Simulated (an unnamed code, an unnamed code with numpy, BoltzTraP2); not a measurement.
# Carriers in CsCuI2 (invented, alpha-NaFeO2 type), part 3 of 3

How do electrons and holes move in CsCuI2 (invented, alpha-NaFeO2 type)? Find the band edges, their curvature and the transport coefficients against doping.

unnamed code; DFT PBEsol, scalar-relativistic, plane waves, PAW.

So far, gap on the ground-state mesh (eV): step 2 (a first look on a coarse mesh) 1.21; step 3 (relaxing cell and atoms) 1.30; step 4 (relaxing cell and atoms, k-mesh 9×9×9, smearing width 0.02 eV) 1.34; step 7 (k-mesh 9×9×9, smearing width 0.01 eV, other band count) 1.34.

## 9. BoltzTraP2 (continued)

Resolved: 1.6 or more steps of the interpolation mesh to the thermal or Fermi wavevector, and some 400 points in the thermal shell; interpolated between the rows of .condtens and .halltens to the stated doping; y agrees with x. Transport, by row:

```csv
T (K),"doping (cm^-3, + holes)",mu - E_VBM (eV),S x (uV/K),S z (uV/K),sigma/tau x (1/(Ω m s)),sigma/tau z (1/(Ω m s)),kappa_e/tau x (W/(m K s)),kappa_e/tau z (W/(m K s)),"R_H xyz, B along z (cm³/C)",resolved by the mesh
300,-1.00e21,2.006,-31.4,-27.7,5.49e19,5.03e19,3.99e14,3.55e14,-0.00615,yes
300,-3.00e20,1.811,-36.7,-36.7,2.09e19,1.88e19,1.64e14,1.50e14,-0.0208,yes
300,-1.00e20,1.605,-37.6,-36.3,8.61e18,8.07e18,6.14e13,5.71e13,-0.0627,yes
300,-3.00e19,1.462,-80.1,-79.4,2.91e18,2.81e18,1.95e13,1.86e13,-0.21,yes
300,-1.00e19,1.389,-137.9,-138.5,1.03e18,9.90e17,6.33e12,6.05e12,-0.626,yes
300,-1.00e18,1.307,-316.9,-320.7,1.08e17,1.02e17,5.91e11,5.49e11,-6.14,yes
300,1.00e18,0.1491,735,712.2,2.08e16,5.59e15,9.85e10,2.08e10,4.54,yes
300,1.00e19,0.0894,536.9,514.1,2.08e17,5.57e16,9.85e11,2.09e11,0.453,yes
300,3.00e19,0.0607,442.9,420,6.22e17,1.66e17,2.94e12,6.23e11,0.15,yes
300,1.00e20,0.0283,341.3,317.9,2.05e18,5.45e17,9.63e12,2.03e12,0.0442,yes
300,3.00e20,-0.0033,251.7,227,6.00e18,1.56e18,2.77e13,5.79e12,0.014,yes
300,1.00e21,-0.0441,159.2,130.6,1.84e19,4.46e18,8.35e13,1.73e13,0.00379,yes
600,-1.00e21,1.994,-61.5,-51.5,5.39e19,4.79e19,8.02e14,6.32e14,-0.00619,yes
600,-3.00e20,1.786,-70.5,-70.2,2.05e19,1.86e19,3.40e14,3.06e14,-0.021,yes
600,-1.00e20,1.593,-80.9,-77.7,8.37e18,7.80e18,1.21e14,1.12e14,-0.063,yes
600,-3.00e19,1.442,-142.7,-140.4,2.80e18,2.68e18,3.51e13,3.27e13,-0.21,yes
600,-1.00e19,1.354,-220.5,-219.3,9.72e17,9.33e17,1.15e13,1.07e13,-0.629,yes
600,-1.00e18,1.219,-410.2,-409.9,9.96e16,9.53e16,1.12e12,1.04e12,-6.27,yes
600,1.00e18,0.3712,808.5,806,1.43e16,3.32e15,8.32e10,3.08e10,4.27,yes
600,1.00e19,0.2521,610.1,607.7,1.43e17,3.32e16,8.32e11,3.08e11,0.426,yes
600,3.00e19,0.1951,515.5,513.2,4.28e17,9.94e16,2.49e12,9.25e11,0.142,yes
600,1.00e20,0.1322,411.9,410.1,1.42e18,3.28e17,8.27e12,3.08e12,0.0424,yes
600,3.00e20,0.0735,317.8,317.2,4.19e18,9.61e17,2.45e13,9.24e12,0.014,yes
600,1.00e21,0.0047,215.6,219.8,1.32e19,2.95e18,7.88e13,3.07e13,0.00405,yes
900,-1.00e21,1.97,-91.6,-71.2,5.23e19,4.44e19,1.21e15,8.17e14,-0.00625,yes
900,-3.00e20,1.751,-107.5,-101.5,1.98e19,1.78e19,5.11e14,4.21e14,-0.0213,yes
900,-1.00e20,1.564,-129.6,-124.9,7.94e18,7.35e18,1.88e14,1.67e14,-0.0639,yes
900,-3.00e19,1.405,-197.8,-193.9,2.63e18,2.49e18,5.43e13,4.90e13,-0.212,yes
900,-1.00e19,1.297,-280.7,-277.4,9.08e17,8.62e17,1.77e13,1.60e13,-0.636,yes
900,-1.00e18,1.107,-472.9,-470.3,9.26e16,8.79e16,1.81e12,1.60e12,-6.34,yes
900,1.00e18,0.6119,810.5,757.3,1.08e16,2.75e15,5.50e11,4.81e11,3.55,yes
900,1.00e19,0.4334,639.2,660.9,1.06e17,2.60e16,6.90e11,3.33e11,0.448,yes
900,3.00e19,0.3481,544.8,567.3,3.18e17,7.77e16,1.94e12,8.73e11,0.15,yes
900,1.00e20,0.2541,441,464,1.05e18,2.58e17,6.40e12,2.86e12,0.0448,yes
900,3.00e20,0.1673,346.3,370.3,3.12e18,7.64e17,1.91e13,8.49e12,0.0149,yes
900,1.00e21,0.0682,242.3,269.9,9.96e18,2.45e18,6.19e13,2.75e13,0.00439,yes
```

Where its mesh resolves the carriers it lies within 3 µV/K of the own sums, in the mean over directions.

## 10. Transport again, with the gap or the interpolation changed

Another number of star functions tests whether the interpolation has settled.

This step: DFT PBEsol, scalar-relativistic, plane waves, PAW (unnamed code with numpy post-processing).

Mean of the diagonal. Table of Seebeck coefficient by n-type doping:

```csv
n-type doping (cm^-3),300 K (μV/K),600 K (μV/K),900 K (μV/K)
1.0e17,-515,-609,-638
1.0e18,-319,-411,-472
3.0e18,-230,-318,-379
1.0e19,-141,-221,-280
3.0e19,-79,-142,-196
1.0e20,-38.5,-79.8,-128
3.0e20,-36.2,-70.4,-105
1.0e21,-29.8,-58.1,-84.8
```

Mean of the diagonal. Seebeck coefficient against p-type doping:

| p-type doping (cm^-3) | 300 K (μV/K) | 600 K (μV/K) | 900 K (μV/K) |
| --- | --- | --- | --- |
| 1.0e17 | 927 | 1006 | -137 |
| 1.0e18 | 728 | 808 | 793 |
| 3.0e18 | 634 | 713 | 745 |
| 1.0e19 | 530 | 610 | 647 |
| 3.0e19 | 436 | 515 | 552 |
| 1.0e20 | 334 | 412 | 449 |
| 3.0e20 | 244 | 318 | 354 |
| 1.0e21 | 150 | 217 | 252 |

Settings: bands on 18×18×18 points, 674 star functions (1 a point), sums on 72×72×72; no shift of the gap.

For p-type 1e18 cm⁻³ at 900 K the Seebeck coefficient goes from 793 to 793 µV/K.

## 11. Results

```yaml
gap: 1.336 eV, indirect
valence_band_maximum: T
conduction_band_minimum: Γ
electron_masses_m: 0.25, 0.25, 0.251
hole_masses_along_100_from_the_top_branch_down_m: 1.93, 0.422
hole_masses_along_001_from_the_top_branch_down_m: 3.13, 3.13
seebeck_coefficient_at_300_k_n_type_1e19_cm_minus3_x_y_z: -141, -141, -140 µV/K
seebeck_coefficient_at_300_k_p_type_1e19_cm_minus3_x_y_z: 538, 538, 516 µV/K
```

What this shows: CsCuI2 (invented, alpha-NaFeO2 type) has an indirect gap of 1.34 eV at this level, from T to Γ, with conductivity masses of 0.25 mₑ (from the curvature) for electrons and 1.8 mₑ (thermal average) for holes. The conduction valley is nearly isotropic. The valence top is 2-fold degenerate, so holes have several branches whose masses depend on direction. At 1e20 cm⁻³ and 300 K the power factor over τ is larger for holes, by a factor of 14; equal relaxation times are assumed, which favours heavy bands. At low doping and high temperature, carriers excited across this gap cut the Seebeck coefficient and raise the Lorenz number. BoltzTraP2 and the finer own interpolation differ by 0 µV/K in the median over 36 shared points, 2 at most. Between 1e17 and 1e18 cm⁻³ the Seebeck coefficient of holes falls by 198 µV/K, the (k/e) ln 10 = 198 µV/K a decade of a non-degenerate gas. At 300 K and 1e18 cm⁻³ the holes give a Lorenz number of 1.53e-8 V²/K², against 1.86e-8 for one parabolic band: bands that are flat along one direction or narrow against kT pull it down (1.49e-8 in two dimensions). Semilocal functionals usually give gaps that are too small, and light masses that are too light along with them. Spin–orbit coupling is left out, which can shift and split bands of the heavier elements. The structure was built on a prototype and is not known to exist; its stability against other structures was not tested. A zone-centre mode is imaginary: this structure is unstable and would distort. An elastic constant combination is negative: this structure is mechanically unstable.

Wall times in the study that this comes from, which may hold more runs than are used here (CsCuI2, 4 atoms), all on 2 threads of Intel Xeon 6975P-C (Granite Rapids), shared host:

| program | run | level | k-mesh | cutoff | dense mesh | runs | wall time |
| --- | --- | --- | --- | --- | --- | --- | --- |
| unnamed code | SCF | PBEsol | 6×6×6 | 420 eV | – | 1 | 3.2 s |
| unnamed code | cell relaxation | PBEsol | 6×6×6 | 420 eV | – | 1 | 30 s |
| unnamed code | cell relaxation | PBEsol | 9×9×9 | 420 eV | – | 2 | 17 to 42 s each |
| unnamed code | SCF, dense-mesh levels and bands, from a saved state | PBEsol | 9×9×9 | 420 eV | 18×18×18 | 1 | 35 s |
| unnamed code | SCF and states at listed k-points, from a saved state | PBEsol | 9×9×9 | 420 eV | – | 1 | 17 s |
| BoltzTraP2 | BoltzTraP2 interpolation and integration | PBEsol | – | – | 18×18×18 | 1 | 8.7 s |
| unnamed code | relaxation of atoms and states at listed k-points | PBEsol | 6×6×6 | 420 eV | – | 6 | 8.7 to 25 s each |
| unnamed code | DFPT phonons | PBEsol | 9×9×9 | 420 eV | – | 1 | 15 min |
| unnamed code | SCF | PBE, spin-orbit | 9×9×9 | 420 eV | – | 1 | 71 s |
| unnamed code | SCF, dense-mesh levels and bands, from a saved state | PBE, spin-orbit | 9×9×9 | 420 eV | 18×18×18 | 1 | 7.8 min |
| unnamed code | SCF and states at listed k-points, from a saved state | PBE, spin-orbit | 9×9×9 | 420 eV | – | 1 | 3.3 min |
| BoltzTraP2 | BoltzTraP2 interpolation and integration | PBE, spin-orbit | – | – | 18×18×18 | 1 | 6.1 s |

[Launcher and loader lines and one remark on files are left out of these logs.]

[Logs are printed without paths, hosts, clocks, repeated set-up lines and the standing remarks that a program may print on its own settings, such as how far it seeks lower states.]

[Hosts, paths, dates, database ids (printed as entryN), source tags and the programs' standing remarks are cut or masked in the printed files.]
